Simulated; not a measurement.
# Simulated STM of Pd(100)-p(2x2)-P, hollow site, part 4 of 4

What would an STM show on Pd(100)-p(2x2)-P, hollow site at several biases?

Plane-wave DFT, r2SCAN, built-in PAW (the session's first sound run).

So far, work function, upper face (eV): step 2 (relaxation, r2SCAN) 5.24; step 3 (images and spectra, r2SCAN) 5.23; step 4 (another functional: hamiltonian.xc = "pbe") 5.15; step 5 (another functional: hamiltonian.xc = "lda") 5.46.

## (7) Varying the input: kpoints.mp_grid.shift = [0.5, 0.5, 0.0]

Level of this step: plane-wave DFT, r2SCAN, built-in PAW; Tersoff-Hamann images.

Another changed input: it repeats the earlier run that gave the images with kpoints.mp_grid.shift to [0.5, 0.5, 0.0]; its output block differs too.

Input file input.yaml:

```yaml
crystal:
  lattice:
    - [5.5012907576, 0.0, 0.0]
    - [0.0, 5.5012907576, 0.0]
    - [0.0, 0.0, 24.4194996056]
  atoms:
    - { symbol: Pd, position: [0.25, 0.25, 0.3480824807] }
    - { symbol: Pd, position: [0.25, 0.75, 0.3480824807] }
    - { symbol: Pd, position: [0.75, 0.25, 0.3480824807] }
    - { symbol: Pd, position: [0.75, 0.75, 0.3480824807] }
    - { symbol: Pd, position: [0.0, 0.0, 0.4277319425] }
    - { symbol: Pd, position: [0.0, 0.5, 0.4277319425] }
    - { symbol: Pd, position: [0.5, 0.0, 0.4277319425] }
    - { symbol: Pd, position: [0.5, 0.5, 0.4277319425] }
    - { symbol: Pd, position: [0.25, 0.25, 0.5079501777] }
    - { symbol: Pd, position: [0.25, 0.75, 0.5086573758] }
    - { symbol: Pd, position: [0.75, 0.25, 0.5086573758] }
    - { symbol: Pd, position: [0.75, 0.75, 0.5084967995] }
    - { symbol: Pd, position: [-0.0052417236, -0.0052417236, 0.5915162099] }
    - { symbol: Pd, position: [-0.0052417236, 0.5052417236, 0.5915162099] }
    - { symbol: Pd, position: [0.5052417236, -0.0052417236, 0.5915162099] }
    - { symbol: Pd, position: [0.5052417236, 0.5052417236, 0.5915162099] }
    - { symbol: P, position: [0.25, 0.25, 0.6333290681] }
kpoints:
  mp_grid: { grid: [12, 12, 1], shift: [0.5, 0.5, 0.0] }
hamiltonian:
  xc: r2scan
scf:
  occupations: { method: fermi_dirac, width: 0.05 }
  convergence: { dr2_threshold: 1.0e-09 }
  n_extra_bands: 33
efield:
  axis: 3
  dipole_correction: true
  ramp_position: 0.97
  ramp_width: 0.06
output:
  band_densities: [{ e_range: [-0.4, 0] }, { e_range: [0, 0.4] }]
  write_potential: true
  write_density: true
  volumetric_format: npy
```

Command:

```
dft run input.yaml --threads 4 --pin off --max-ram 12288MiB --backend cpu --events-out ev --progress --plain --runs-dir out
```

Numbers of over 12 decimals in the logs are rounded to 6 here.

The log of the run:

```text
[...]
Crystal: 17 atoms, lattice volume = 739.037 Å³
Basis set: ecut = 500 eV, 18693 PW (Γ), exchange–correlation on 180×180×720 points (64 copies of the dense FFT grid, shifted against one another)
Bands: 180, of which v1, the nominal top of the filled ones, is band 147 counted from 1 (146 counted from 0)
Symmetry: 8 space group operations
[...]
k-points: 21 of 144
[...]
SCF iter   1: F=—  HF=-112527.240716 eV  |F-HF|=—  |Δ(HF+E_count)|=         —  Δρ=1.30e-2  dr2=2.23e0  dr2_τ=1.87e-1  ethr=1.77e-3  p=0.025 e·Å  D=6.18e-3 V/Å  ΔV_dip=-0.15 eV  dr2_dipole=3.40e-1  V_vac-E_F(+/−)=5.12/5.27 eV  ⟨swp⟩=8.4  Hψ=17513  notcnv=0  defer=242
[...]
SCF iter  21: F=-112527.320038 eV  HF=-112527.320038 eV  |F-HF|=2.91e-10  |Δ(HF+E_count)|=  4.37e-11  Δρ=1.04e-7  dr2=2.83e-10  dr2_τ=5.78e-12  ethr=1.00e-12  p=-0.031 e·Å  D=-7.52e-3 V/Å  ΔV_dip=0.18 eV  dr2_dipole=7.99e-13  V_vac-E_F(+/−)=5.24/5.06 eV  ⟨swp⟩=6.8  Hψ=7748  notcnv=0
SCF 1 converged in 21 iterations: F = -112527.320038 eV  dr2 = 2.83e-10
[...]
SCF converged after 21 iterations
[...]
Free energy (F): -112527.320038 eV
[...]
Internal energy: -112527.087021 eV  (E = F + TS)
E sigma→0 (E₀):  -112527.203530 eV
Entropy (-TS):   -0.233017 eV (-13.707 meV/atom)
Fermi energy:    3.065852 eV
Dipole field:    D = -0.007516 V/Å  (p = -0.030697 e·Å, saw-weighted, corrected)
Work function:   Φ+ = 5.2396 eV   Φ− = 5.0561 eV
[...]
--- Band table (eV; the first three rows and the last of 21) ---
  k-point 0: bands = [... 143 lower, 3.0827, 3.2019, 3.4104, 3.4299, 3.5172, 3.7201, 4.1986, 4.2102, ... 29 higher]
  k-point 1: bands = [... 143 lower, 3.0945, 3.1243, 3.2781, 3.3276, 3.3764, 3.5963, 3.9367, 4.2532, ... 29 higher]
  k-point 2: bands = [... 143 lower, 3.0009, 3.0680, 3.1280, 3.1645, 3.2736, 3.4145, 3.5670, 3.8390, ... 29 higher]
  k-point 20: bands = [... 143 lower, 2.4039, 2.7154, 2.9295, 2.9474, 2.9903, 3.0368, 3.2714, 3.3113, ... 29 higher]
--- Band densities, each state counted as filled ---
  window                                       electrons  max residual (eV)  cut levels
  e_range: [-0.4, 0]                           12.833333             3.2e-6           0
  e_range: [0, 0.4]                             6.333333             1.2e-5           0
```

It took 7.8 min on 4 threads of Arm Neoverse V1, shared host; peak memory 6.4 GiB; 31 min of CPU time.

Numbers from this step:

| Item | Value |
| --- | --- |
| energy at zero smearing | -112527.2035 eV |
| work function, upper face | 5.240 eV |
| work function, lower face | 5.056 eV |
| dipole along the normal | -0.03070 e·Å |
| decay constant at -0.4 V | 1.331 Å⁻¹ |
| decay constant at +0.4 V | 1.279 Å⁻¹ |
| step between the vacuum levels | 0.1835 eV |

Tip height over the top atom over a1 and a2. Constant current at the density 5.094e-05 e/Å^3, sample bias -0.4 V.

Ten even steps from '_' (1.93 Å) to '@' (3.02 Å):
```
--====++++****++++====--::::......__......::--
::----============----::::......______......::
::::::::----------::::::......__________......
........::::::::::..........______________....
..........................__________________..
........................______________________
..........................__________________..
............................______________....
..::::::::::::::::::::........__________......
::::----========------::::......______......::
----==++++++++++++====--::::......__......::::
====++************++++==--::............::::--
==++**######%%####****++==--::..........::--==
++**##%%%%%%%%%%%%##**++==--::..........::--==
**##%%%%@@@@@@@@%%%%##**++--::........::--==++
**##%%@@@@@@@@@@@@%%##**++==::........::--==++
**##%%@@@@@@@@@@@@%%%%**++==::........::--==**
**##%%@@@@@@@@@@@@%%##**++==::........::--==**
**##%%@@@@@@@@@@@@%%##**++==::........::--==++
++####%%@@@@@@@@%%%%##**++--::..........::==++
++**####%%%%%%%%%%##**++==--::..........::--==
==++**############**++==--::::..........::--==
--==++++**********++====--::............::::--
```
Columns: a1 from 0 to 0.978; rows upwards: a2 from 0 to 0.978.

Tip height over the top atom over a1 and a2. Constant current at the density 1.096e-04 e/Å^3, sample bias +0.4 V.

Values in Å, 12 rows by 16 columns, each cell a mean:
```
2.30 2.37 2.45 2.49 2.50 2.48 2.42 2.33 2.26 2.19 2.15 2.13 2.12 2.14 2.19 2.24
2.18 2.21 2.23 2.25 2.25 2.24 2.22 2.19 2.17 2.15 2.13 2.11 2.11 2.12 2.14 2.16
2.13 2.12 2.11 2.11 2.10 2.11 2.12 2.13 2.13 2.12 2.11 2.10 2.10 2.11 2.12 2.13
2.13 2.13 2.12 2.12 2.12 2.12 2.13 2.13 2.13 2.12 2.11 2.10 2.10 2.11 2.12 2.13
2.20 2.23 2.26 2.28 2.28 2.27 2.25 2.21 2.18 2.15 2.13 2.11 2.11 2.13 2.15 2.17
2.32 2.40 2.48 2.53 2.54 2.51 2.45 2.36 2.28 2.20 2.15 2.13 2.12 2.15 2.19 2.26
2.48 2.60 2.70 2.76 2.77 2.74 2.66 2.54 2.41 2.26 2.17 2.12 2.12 2.16 2.25 2.37
2.61 2.74 2.85 2.91 2.92 2.89 2.81 2.67 2.52 2.33 2.19 2.11 2.11 2.17 2.31 2.47
2.67 2.81 2.92 2.98 2.99 2.95 2.88 2.74 2.58 2.36 2.20 2.10 2.10 2.17 2.34 2.52
2.65 2.79 2.91 2.96 2.97 2.94 2.86 2.72 2.57 2.35 2.20 2.11 2.10 2.17 2.34 2.51
2.57 2.70 2.81 2.86 2.88 2.84 2.77 2.63 2.48 2.30 2.19 2.12 2.11 2.17 2.29 2.44
2.42 2.53 2.63 2.68 2.69 2.66 2.59 2.47 2.36 2.24 2.17 2.13 2.12 2.16 2.23 2.32
```
Columns: a1 from 0 to 0.978; rows upwards: a2 from 0 to 0.978.

```
                                      quantity  this run  earlier run  difference
                work function, upper face (eV)     5.240        5.232      0.0078
                work function, lower face (eV)     5.056        5.053      0.0028
                 dipole along the normal (e·Å)  -0.03070     -0.02985     -8.5e-4
                decay constant at -0.4 V (Å⁻¹)     1.331        1.336     -0.0051
corrugation at -0.4 V, setpoint from 2.5 Å (Å)     1.089        1.050       0.039
                decay constant at +0.4 V (Å⁻¹)     1.279        1.294      -0.015
corrugation at +0.4 V, setpoint from 2.5 Å (Å)    0.9218       0.9548      -0.033
```

What moves beyond 0.01 in its unit (for the dipole 0.5 % and 5e-5 e·Å, for corrugations under 0.1 Å a tenth of their size): dipole along the normal (-0.000848 e·Å), corrugation at -0.4 V, setpoint from 2.5 Å (+0.0392 Å), corrugation at +0.4 V, setpoint from 2.5 Å (-0.033 Å) and decay constant at +0.4 V (-0.0149 Å⁻¹).

## (8) What came out

```json
{
 "work function": "5.23 eV",
 "filled states, sample bias -0.05 V, setpoint the mean density at 2.5 Å": "corrugation 0.45 Å, highest over P",
 "filled states, sample bias -0.05 V, setpoint the mean density at 4 Å": "corrugation 0.14 Å, highest over P",
 "filled states, sample bias -0.4 V, setpoint the mean density at 2.5 Å": "corrugation 1.0 Å, highest over P",
 "filled states, sample bias -0.4 V, setpoint the mean density at 4 Å": "corrugation 0.71 Å, highest over P",
 "filled states, sample bias -1.2 V, setpoint the mean density at 2.5 Å": "corrugation 0.91 Å, highest over P",
 "filled states, sample bias -1.2 V, setpoint the mean density at 4 Å": "corrugation 0.63 Å, highest over P",
 "empty states, sample bias +0.05 V, setpoint the mean density at 2.5 Å": "corrugation 1.1 Å, highest over P",
 "empty states, sample bias +0.05 V, setpoint the mean density at 4 Å": "corrugation 0.75 Å, highest over P",
 "empty states, sample bias +0.4 V, setpoint the mean density at 2.5 Å": "corrugation 0.95 Å, highest over P",
 "empty states, sample bias +0.4 V, setpoint the mean density at 4 Å": "corrugation 0.63 Å, highest over P",
 "empty states, sample bias +1.2 V, setpoint the mean density at 2.5 Å": "corrugation 1.0 Å, highest over P",
 "empty states, sample bias +1.2 V, setpoint the mean density at 4 Å": "corrugation 0.70 Å, highest over P"
}
```

What this shows: The bright spots lie over P in the filled states and over P in the empty states, with corrugations from 0.14 to 1.1 Å. Between 3 and 5 Å the density falls as exp(−2κz) with κ from 1.25 to 1.35 Å⁻¹, so the current drops by a factor of 12 to 15 per ångström. Windows of 0.1 eV or less hold few states of the mesh, so their images are sensitive to sampling. The Tersoff-Hamann model takes an s-wave tip and leaves out forces between tip and sample. Images nearer than 3 Å are at the edge of what it can describe. The in-plane cell was held at the value typed in, not relaxed. Spin-orbit coupling is left out, which matters for the bands of elements this heavy.

[Logs are printed without paths, hosts, clocks, repeated set-up lines and the standing remarks that a program may print on its own settings, such as how far it seeks lower states.]

[Hosts, paths, dates, database ids (printed as entryN), source tags and the programs' standing remarks are cut or masked in the printed files.]
